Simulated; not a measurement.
# What other settings do to the phonons of (KF)2(AgCl)2 [001] superlattice, started as rocksalt type

Aim: a phonon run on (KF)2(AgCl)2 [001] superlattice, started as rocksalt type at the usual settings, then tests of other inputs against it.

Calculated with an electronic-structure code; DFT PBE, scalar-relativistic, plane waves, PAW.

The structure was built from a prototype and need not be the compound's stable phase.

### Step 1. The structure

Symmetry: P4/nmm, No. 129, tetragonal system. The conventional cell has a = 3.834 Å, b = 3.834 Å, c = 11.710 Å, α = 90.00°, β = 90.00°, γ = 90.00°. Nearest to Ag lie 5 Cl at 2.72 to 3.07 Å and 1 F at 2.84 Å. Cl has 5 Ag at 2.72 to 3.07 Å and 1 K at 3.10 Å nearest. F has 5 K at 2.71 Å nearest. K has 5 F at 2.71 Å and 1 Cl at 3.10 Å nearest. Farther neighbours and most contacts between anions are not listed.

Structure file:

```cif
data_structure
_symmetry_space_group_name_H-M 'P 1'
_symmetry_Int_Tables_number 1
_cell_length_a 3.8341
_cell_length_b 3.8341
_cell_length_c 11.7102
_cell_angle_alpha 90.000
_cell_angle_beta 90.000
_cell_angle_gamma 90.000
_cell_volume 172.14
loop_
_atom_site_label
_atom_site_type_symbol
_atom_site_fract_x
_atom_site_fract_y
_atom_site_fract_z
_atom_site_occupancy
Ag1 Ag 0.00000 0.00000 0.48537 1
Ag2 Ag 0.50000 0.50000 0.76463 1
Cl3 Cl 0.50000 0.50000 0.50280 1
Cl4 Cl 0.00000 0.00000 0.74720 1
F5 F 0.50000 0.50000 0.00715 1
F6 F 0.00000 0.00000 0.24285 1
K7 K 0.00000 0.00000 0.01161 1
K8 K 0.50000 0.50000 0.23839 1
```

### Step 2. Linear response at the zone centre

The cell comes from relaxations at this level that are not shown. The zone centre is the only wavevector solved here; it holds the modes that light can see, as far as symmetry allows. The response to a homogeneous field gives the Born charges and the dielectric tensor, and its change with displacement the Raman tensors.

input.yaml reads:

```yaml
crystal:
  lattice:
    - [2.7111177634, 2.7111177634, 0.0]
    - [-2.7111177634, 2.7111177634, 0.0]
    - [0.0, 0.0, 11.710229948]
  atoms:
    - { symbol: Ag, position: [0.0, 0.0, 0.4853653471] }
    - { symbol: Ag, position: [0.5, 0.5, 0.7646346529] }
    - { symbol: Cl, position: [0.5, 0.5, 0.502798966] }
    - { symbol: Cl, position: [0.0, 0.0, 0.747201034] }
    - { symbol: F, position: [0.5, 0.5, 0.0071526807] }
    - { symbol: F, position: [0.0, 0.0, 0.2428473193] }
    - { symbol: K, position: [0.0, 0.0, 0.0116078396] }
    - { symbol: K, position: [0.5, 0.5, 0.2383921604] }
kpoints:
  mp_grid: { grid: [8, 8, 2] }
hamiltonian:
  xc: pbe
scf:
  occupations: { method: fixed }
output:
  eigenvalues: true
phonons:
  method: dfpt
  dielectric: true
  rigid_motions: translations
  raman: true
```

The run is started by

```
> dft run input.yaml --threads 8 --pin off --max-ram 14336MiB --backend cpu --events-out ev --progress --plain --runs-dir out
```

Numbers of over 12 decimals in the logs are rounded to 6 here.

What it wrote:

```text
Engine: dft, x86_64-unknown-linux-gnu
Pseudopotentials: kind: paw
Pseudopotential: Ag, paw, valence charge 19, recommended cutoff 420 eV (normal), Ag.paw
Pseudopotential: Cl, paw, valence charge 7, recommended cutoff 420 eV (normal), Cl.paw
Pseudopotential: F, paw, valence charge 7, recommended cutoff 420 eV (normal), F.paw
Pseudopotential: K, paw, valence charge 9, recommended cutoff 420 eV (normal), K.paw
Functional definition: PBE
  parameter kappa = 0.804
  parameter beta = 0.066725
  exchange = pbe_x(kappa = kappa, mu = beta*pi^2/3)
  correlation = pbe_c(beta = beta)
Crystal: 8 atoms, lattice volume = 172.144 Å³
Basis set: ecut = 420 eV, 3407 PW (Γ), exchange–correlation on 60×60×160 points (8 copies of the dense FFT grid, shifted against one another)
Bands: 51, of which v1, the nominal top of the filled ones, is band 42 counted from 1 (41 counted from 0)
Symmetry: 16 space group operations
k-points: 42 of 128 (irreducible under 2 space group operations, time reversal used)
Non-local potential: Ag, projectors of the file, l = 0: 3, l = 1: 2, l = 2: 2, l = 3: 1
Non-local potential: Cl, projectors of the file, l = 0: 2, l = 1: 2, l = 2: 2
Non-local potential: F, projectors of the file, l = 0: 2, l = 1: 2, l = 2: 1
Non-local potential: K, projectors of the file, l = 0: 3, l = 1: 2, l = 2: 2
PAW form: soft (Blöchl's): semilocal exchange-correlation on the pseudo side does not see the compensation charge
PAW one-centre angular grid: Ag, 590 points (default); XC on 64 Gauss nodes
PAW one-centre angular grid: Cl, 110 points (default); XC on 64 Gauss nodes
PAW one-centre angular grid: F, 110 points (default); XC on 64 Gauss nodes
PAW one-centre angular grid: K, 110 points (default); XC on 64 Gauss nodes
Initial density: superposition of atomic densities (neutral atoms: chi_scale 0, normalization atom), corrected by the library's trained network
Initial wavefunctions: pseudopotential atomic-orbital guess
Functional: x = pbe(κ = 0.804, μ = 0.219515), c = pbe(β = 0.066725)
SCF iter   1: F=—  HF=-22039.162066 eV  |F-HF|=—  |Δ(HF+E_count)|=         —  Δρ=1.01e-3  dr2=4.32e-3  ethr=1.77e-3  ⟨swp⟩=5.0  Hψ=6772  notcnv=0  defer=286
preconditioner: auto → Resta (q_TF=auto, 2.421 Å⁻¹)  ε∞=4.3  [insulator: Δε(μ)=1.238 eV  Ē_g=12.376 eV  n_scr=48 (ndim 8)  ℏωp=22.6 eV  f_vac=0.106  ε∞_Penn≈4.3]
SCF iter   2: F=—  HF=-22039.162778 eV  |F-HF|=—  |Δ(HF+E_count)|=   7.13e-4  Δρ=5.68e-4  dr2=1.61e-3  ethr=5.14e-6  ⟨swp⟩=3.0  Hψ=3921  notcnv=0  defer=294
SCF iter   3: F=—  HF=-22039.162383 eV  |F-HF|=—  |Δ(HF+E_count)|=   3.96e-4  Δρ=3.96e-4  dr2=5.43e-4  ethr=1.91e-6  ⟨swp⟩=2.0  Hψ=3178  notcnv=0  defer=294
SCF iter   4: F=—  HF=-22039.162201 eV  |F-HF|=—  |Δ(HF+E_count)|=   1.81e-4  Δρ=1.45e-4  dr2=5.73e-5  ethr=6.47e-7  ⟨swp⟩=2.0  Hψ=3346  notcnv=0  defer=293
SCF iter   5: F=—  HF=-22039.162183 eV  |F-HF|=—  |Δ(HF+E_count)|=   1.89e-5  Δρ=8.46e-5  dr2=9.55e-6  ethr=6.83e-8  ⟨swp⟩=2.0  Hψ=3329  notcnv=0  defer=225
SCF iter   6: F=—  HF=-22039.162189 eV  |F-HF|=—  |Δ(HF+E_count)|=   5.90e-6  Δρ=2.42e-5  dr2=1.01e-6  ethr=1.14e-8  ⟨swp⟩=2.0  Hψ=3357  notcnv=0  defer=177
SCF iter   7: F=—  HF=-22039.162193 eV  |F-HF|=—  |Δ(HF+E_count)|=   4.74e-6  Δρ=9.23e-6  dr2=1.62e-7  ethr=1.20e-9  ⟨swp⟩=2.0  Hψ=3753  notcnv=0  defer=158
SCF iter   8: F=—  HF=-22039.162193 eV  |F-HF|=—  |Δ(HF+E_count)|=   1.19e-7  Δρ=2.57e-6  dr2=1.22e-8  ethr=1.93e-10  ⟨swp⟩=2.1  Hψ=3049  notcnv=0  defer=158
SCF iter   9: F=—  HF=-22039.162193 eV  |F-HF|=—  |Δ(HF+E_count)|=   2.31e-8  Δρ=4.48e-7  dr2=4.95e-10  ethr=1.45e-11  ⟨swp⟩=2.0  Hψ=3201  notcnv=0  defer=158
SCF iter  10: F=-22039.162193 eV  HF=-22039.162193 eV  |F-HF|=5.09e-11  |Δ(HF+E_count)|=  7.89e-10  Δρ=1.18e-7  dr2=3.14e-11  ethr=1.00e-12  ⟨swp⟩=15.2  Hψ=13766  notcnv=0
SCF 1 converged in 10 iterations: F = -22039.162193 eV  dr2 = 3.14e-11
  greatest PAW one-centre occupation: 1.000 electrons in one spin orbital (limit 2), on the Ag atom at site 1 (counted from 0), in its partial waves of l = 0
DFPT response loops at Γ: preconditioner auto → Resta (q_TF=auto, 2.421 Å⁻¹)  ε∞=7.0 (no band partly filled); β = 1.00, the filter's whole step (`scf.mixing.beta` (0.50) is not read by the response loops at its default; to damp them type it under 1.00, their step now; it binds the ground state too); Broyden in place of MSR1
── the response to a field inside a basis, on 10×10×4 k-points: an SCF that follows is theirs, and a resumed run solves both again ──
Bands: 43, of which v1, the nominal top of the filled ones, is band 42 counted from 1 (41 counted from 0)
k-points: 30 of 400
Initial density: handed on by an earlier stage of this run
Initial wavefunctions: pseudopotential atomic-orbital guess (no wavefunctions were taken with the density)
Eigensolver: Dense (30 Hₖ)
SCF iter   1: F=—  HF=-22038.794706 eV  |F-HF|=—  |Δ(HF+E_count)|=         —  Δρ=8.01e-4  dr2=3.30e-4  ethr=1.00e-1
preconditioner: auto → Resta (q_TF=auto, 2.421 Å⁻¹)  ε∞=6.5  [insulator: Δε(μ)=1.481 eV  Ē_g=9.633 eV  n_scr=48 (ndim 8)  ℏωp=22.6 eV  f_vac=0.108  ε∞_Penn≈6.5]
SCF iter   2: F=—  HF=-22038.794830 eV  |F-HF|=—  |Δ(HF+E_count)|=   1.24e-4  Δρ=3.69e-4  dr2=8.20e-5  ethr=3.93e-7
SCF iter   3: F=—  HF=-22038.794898 eV  |F-HF|=—  |Δ(HF+E_count)|=   6.87e-5  Δρ=1.55e-4  dr2=1.76e-5  ethr=9.76e-8
SCF iter   4: F=—  HF=-22038.794910 eV  |F-HF|=—  |Δ(HF+E_count)|=   1.19e-5  Δρ=4.74e-5  dr2=3.01e-6  ethr=2.10e-8
SCF iter   5: F=—  HF=-22038.794910 eV  |F-HF|=—  |Δ(HF+E_count)|=   2.38e-7  Δρ=1.46e-5  dr2=3.04e-7  ethr=3.58e-9
SCF iter   6: F=—  HF=-22038.794910 eV  |F-HF|=—  |Δ(HF+E_count)|=   3.21e-7  Δρ=4.25e-6  dr2=4.24e-8  ethr=3.61e-10
SCF iter   7: F=—  HF=-22038.794911 eV  |F-HF|=—  |Δ(HF+E_count)|=   8.41e-8  Δρ=9.44e-7  dr2=3.22e-9  ethr=5.05e-11
SCF iter   8: F=—  HF=-22038.794911 eV  |F-HF|=—  |Δ(HF+E_count)|=   3.20e-9  Δρ=2.08e-7  dr2=3.96e-10  ethr=3.83e-12
SCF iter   9: F=-22038.794911 eV  HF=-22038.794911 eV  |F-HF|=3.64e-12  |Δ(HF+E_count)|=  8.00e-11  Δρ=9.81e-8  dr2=5.00e-11  ethr=1.00e-12
SCF 1 converged in 9 iterations: F = -22038.794911 eV  dr2 = 5.00e-11
DFPT response loops at Γ: preconditioner auto → Resta (q_TF=auto, 2.421 Å⁻¹)  ε∞=6.4 (no band partly filled); β = 1.00, the filter's whole step (`scf.mixing.beta` (0.50) is not read by the response loops at its default; to damp them type it under 1.00, their step now; it binds the ground state too); Broyden in place of MSR1
DFPT response loops at Γ: mixed as the last ones told, above
SCF converged after 10 iterations
Free energy (F): -22039.162193 eV
Harris-Foulkes:  -22039.162193 eV  (|F-HF|=5.09e-11)
[...]
k mesh reduced under 2 symmetry operations, with k and −k counted as one. Each operation leaves every solved perturbation unchanged. A smaller set is not considered because the run solves the response to a homogeneous field
  ASR residual: 5.185e-4 → 0.000e0 eV/Å²; symmetrization residual: 5.337e-6 eV/Å²
  ASR residual per site (eV/Å²): 5.42e-5 5.42e-5 1.41e-4 1.41e-4 4.76e-4 4.76e-4 5.18e-4 5.18e-4
  Γ frequencies (cm⁻¹): -40.68 0.00 0.00 0.00 32.10 32.10 39.19 39.19 40.12 73.43 73.43 115.12 131.76 131.83 131.83 142.70 142.70 160.91 165.34 165.34 168.88 168.88 188.01 207.85
  ε∞ (high-frequency dielectric tensor):
        3.620427     0.000000     0.000000
        0.000000     3.620427     0.000000
        0.000000     0.000000     2.713596
  softest optical mode at Γ: -40.68 cm⁻¹; the repairs (sum rule, projections) moved no ω² at Γ by more than (2.94 cm⁻¹)²
  Born effective charges Z* (e; rows j = field, columns β = displacement):
    site 0:
         1.45904   -0.00000    0.00000
         0.00000    1.45904   -0.00000
         0.00000   -0.00000    0.98354
    site 1:
         1.45904   -0.00000   -0.00000
         0.00000    1.45904    0.00000
        -0.00000   -0.00000    0.98354
    site 2:
        -1.47035    0.00000   -0.00000
        -0.00000   -1.47035   -0.00000
        -0.00000   -0.00000   -0.77336
    site 3:
        -1.47035    0.00000    0.00000
        -0.00000   -1.47035   -0.00000
         0.00000    0.00000   -0.77336
    site 4:
        -1.13167   -0.00000   -0.00000
         0.00000   -1.13167   -0.00000
         0.00000   -0.00000   -1.58551
    site 5:
        -1.13167   -0.00000   -0.00000
         0.00000   -1.13167   -0.00000
         0.00000   -0.00000   -1.58551
    site 6:
         1.14297   -0.00000   -0.00000
         0.00000    1.14297    0.00000
         0.00000   -0.00000    1.37532
    site 7:
         1.14297   -0.00000    0.00000
         0.00000    1.14297   -0.00000
         0.00000   -0.00000    1.37532
  Z* charge neutrality: 2.190e-2 e pre-enforcement
  solved inside a basis spanned on kpoints, on 10×10×4 k-points: ε∞ is read to err by 1.8e-2, Z* by 2.4e-2 e (field_mesh: kpoints solves on kpoints); Z* is corrected for what the basis lacks
  Raman tensors (in the event stream and the table raman_tensors.tsv): an entry may err by 3.6e-1 Å², one of the second-order susceptibility by 3.2e-18 pm/V (basis, points and sum rule); their sum over the sites missed zero by 1.110e-16 Å² ahead of its enforcement
  optical modes at Γ without the LO–TO term, one row a degenerate level:
      ω (cm⁻¹)  modes    IR ((D/Å)²/amu)  static Raman (Å⁴/amu)  depolarisation
        -40.68      1             2.7170                 0.0000               —
         32.10      2             0.0000                 0.0363           0.750
         39.19      2             0.0127                 0.0000               —
         40.12      1             0.0000                 0.0831           0.002
         73.43      2             0.0000                 0.0375           0.750
        115.12      1             0.0000                 2.9498           0.483
        131.76      1             1.3185                 0.0000               —
        131.83      2             9.1277                 0.0000               —
        142.70      2             0.0000                 0.4722           0.750
        160.91      1             0.0000                 1.1904           0.533
        165.34      2             7.6129                 0.0000               —
        168.88      2             0.0000                 0.1296           0.750
        188.01      1             5.4943                 0.0000               —
        207.85      1             0.0000                 2.6768           0.000
  optical modes at Γ + LO–TO along q̂ = [1.0000, 0.0000, 0.0000]:
      ω (cm⁻¹)  modes    IR ((D/Å)²/amu)  static Raman (Å⁴/amu)  depolarisation
        -40.68      1             2.7170                 0.0000               —
         32.10      2             0.0000                 0.0363           0.750
         39.19      1             0.0064                 0.0000               —
         39.31      1             0.0010                 0.0000               —
         40.12      1             0.0000                 0.0831           0.002
         73.43      2             0.0000                 0.0375           0.750
        115.12      1             0.0000                 2.9498           0.483
        131.76      1             1.3185                 0.0000               —
        131.83      1             4.5638                 0.0000               —
        142.70      2             0.0000                 0.4722           0.750
        148.15      1             0.2442                 0.0000               —
        160.91      1             0.0000                 1.1904           0.533
        165.34      1             3.8065                 0.0000               —
        168.88      2             0.0000                 0.1296           0.750
        188.01      1             5.4943                 0.0000               —
        207.85      1             0.0000                 2.6768           0.000
        226.77      1             8.1314                 0.0000               —
  optical modes at Γ + LO–TO along q̂ = [0.0000, 1.0000, 0.0000]:
      ω (cm⁻¹)  modes    IR ((D/Å)²/amu)  static Raman (Å⁴/amu)  depolarisation
        -40.68      1             2.7170                 0.0000               —
         32.10      2             0.0000                 0.0363           0.750
         39.19      1             0.0064                 0.0000               —
         39.31      1             0.0010                 0.0000               —
         40.12      1             0.0000                 0.0831           0.002
         73.43      2             0.0000                 0.0375           0.750
        115.12      1             0.0000                 2.9498           0.483
        131.76      1             1.3185                 0.0000               —
        131.83      1             4.5638                 0.0000               —
        142.70      2             0.0000                 0.4722           0.750
        148.15      1             0.2442                 0.0000               —
        160.91      1             0.0000                 1.1904           0.533
        165.34      1             3.8065                 0.0000               —
        168.88      2             0.0000                 0.1296           0.750
        188.01      1             5.4943                 0.0000               —
        207.85      1             0.0000                 2.6768           0.000
        226.77      1             8.1314                 0.0000               —
  optical modes at Γ + LO–TO along q̂ = [0.0000, 0.0000, 1.0000]:
      ω (cm⁻¹)  modes    IR ((D/Å)²/amu)  static Raman (Å⁴/amu)  depolarisation
         32.10      2             0.0000                 0.0363           0.750
         39.19      2             0.0127                 0.0000               —
         40.12      1             0.0000                 0.0831           0.002
         62.25      1             0.4719                 0.0000               —
         73.43      2             0.0000                 0.0375           0.750
        115.12      1             0.0000                 2.9498           0.483
        131.83      2             9.1277                 0.0000               —
        142.25      1             0.2536                 0.0000               —
        142.70      2             0.0000                 0.4722           0.750
        160.91      1             0.0000                 1.1904           0.533
        165.34      2             7.6129                 0.0000               —
        168.88      2             0.0000                 0.1296           0.750
        207.85      1             0.0000                 2.6768           0.000
        265.43      1             8.8045                 0.0000               —
[key lines of the parts left out:]
Fermi energy:    5.441502 eV
```

Wall time 3.7 min (8 threads of Intel Xeon Platinum 8275CL at 3.00GHz (Skylake/Cascade Lake), shared host); peak memory 2.8 GiB.

In the SCF lines HF is the Harris–Foulkes energy and dr2 the Hartree energy of the density residual, in eV; the loop may stop once dr2 is under the threshold and the program's other checks hold. Hψ counts applications of the Hamiltonian.

Numbers from this step:

```
gap on the k-mesh                                       : 1.212 eV
volume per atom                                         : 21.52 Å³
sum-rule residual before enforcement                    : 5.18e-4 eV/Å²
miss of the charge sum rule                             : 0.02190 e
estimated error of the dielectric tensor                : 0.01803
estimated error of the Born charges                     : 0.02429 e
point group                                             : 4/mmm
highest optical mode at the zone centre (no LO-TO term) : 207.8 cm⁻¹
lowest optical zone-centre mode                         : -40.68 cm⁻¹
mean high-frequency dielectric constant                 : 3.318
largest Born charge (third of the trace)                : 1.301 e
top of the zone-centre spectrum with the field          : 265.4 cm⁻¹
```

Without the LO-TO term. Patterns of degenerate modes are one choice out of their space. The modes at Γ (shares of kinetic energy by element, %) (negative means imaginary):

| mode | frequency (cm⁻¹) | symmetry | Ag % | Cl % | F % | K % |
| --- | --- | --- | --- | --- | --- | --- |
| 1 | -40.7 | A2u | 42 | 11 | 35 | 12 |
| 2 | 0.0 | acoustic | 54 | 18 | 9 | 19 |
| 3 | 0.0 | acoustic | 54 | 18 | 9 | 19 |
| 4 | 0.0 | acoustic | 54 | 18 | 9 | 19 |
| 5 | 32.1 | Eg | 80 | 18 | 1 | 1 |
| 6 | 32.1 | Eg | 80 | 18 | 1 | 1 |
| 7 | 39.2 | Eu | 23 | 6 | 20 | 52 |
| 8 | 39.2 | Eu | 23 | 6 | 20 | 52 |
| 9 | 40.1 | A1g | 99 | 1 | 0 | 0 |
| 10 | 73.4 | Eg | 2 | 0 | 27 | 71 |
| 11 | 73.4 | Eg | 2 | 0 | 27 | 71 |
| 12 | 115.1 | A1g | 1 | 54 | 6 | 40 |
| 13 | 131.8 | not assigned | 0 | 65 | 3 | 32 |
| 14 | 131.8 | not assigned | 24 | 75 | 1 | 0 |
| 15 | 131.8 | not assigned | 24 | 75 | 1 | 0 |
| 16 | 142.7 | Eg | 18 | 80 | 1 | 1 |
| 17 | 142.7 | Eg | 18 | 80 | 1 | 1 |
| 18 | 160.9 | A1g | 0 | 38 | 38 | 24 |
| 19 | 165.3 | Eu | 0 | 1 | 70 | 28 |
| 20 | 165.3 | Eu | 0 | 1 | 70 | 28 |
| 21 | 168.9 | Eg | 0 | 1 | 72 | 27 |
| 22 | 168.9 | Eg | 0 | 1 | 72 | 27 |
| 23 | 188.0 | A2u | 4 | 6 | 53 | 37 |
| 24 | 207.8 | A1g | 0 | 7 | 57 | 36 |

Displacements in mode 1 (-40.7 cm⁻¹), the largest set to 1:
```
Ag1  0.00  0.00  0.46
Ag2  0.00  0.00  0.46
Cl3  0.00  0.00 -0.41
Cl4  0.00  0.00 -0.41
F5   0.00  0.00 -1.00
F6   0.00  0.00 -1.00
K7   0.00  0.00 -0.41
K8   0.00  0.00 -0.41
```

Displacements in mode 5 (32.1 cm⁻¹), the largest set to 1:
```
Ag1  1.00  0.04  0.00
Ag2 -1.00 -0.04  0.00
Cl3  0.83  0.03  0.00
Cl4 -0.83 -0.03  0.00
F5  -0.25 -0.01  0.00
F6   0.25  0.01  0.00
K7  -0.21 -0.01  0.00
K8   0.21  0.01  0.00
```

Before it was imposed, the acoustic sum rule was missed by 5.2e-4 eV/Å² and the charge sum rule by 0.022 e. Small misses are needed for a sound result but don't prove that mesh and cutoff are converged. The lowest optical mode is imaginary, 40.7i cm⁻¹, so the energy falls along it.

### Step 3. Test: Raman on, field off

The change under test: Raman on, field off. Against the base run the input also has a cap on SCF iterations.

input.yaml: that of step 2 with these lines changed.

```diff
@@ -20,2 +20,3 @@
   occupations: { method: fixed }
+  max_iter: 90
 output:
@@ -24,4 +25,3 @@
   method: dfpt
-  dielectric: true
-  rigid_motions: translations
+  dielectric: false
   raman: true
```

What it wrote:

```text
Error: invalid value for `phonons.raman`: set without dielectric: true under method: dfpt — Raman tensors are formed of the response to a field; remove raman, or set dielectric: true
```

Run time: 0.03 s. Hardware: 8 threads; peak memory 0.039 GiB.

The program refused the input before any cycle.

The program's message: “Error: invalid value for `phonons.raman`: set without dielectric: true under method: dfpt — Raman tensors are formed of the response to a field; remove raman, or set dielectric: true”

The fault put into the input: Raman tensors without the field response.

(Part 1 of 2 ends here.)

[Logs are printed without paths, hosts, clocks, repeated set-up lines and the standing remarks that a program may print on its own settings, such as how far it seeks lower states.]

[Hosts, paths, dates, database ids (printed as entryN), source tags and the programs' standing remarks are cut or masked in the printed files.]
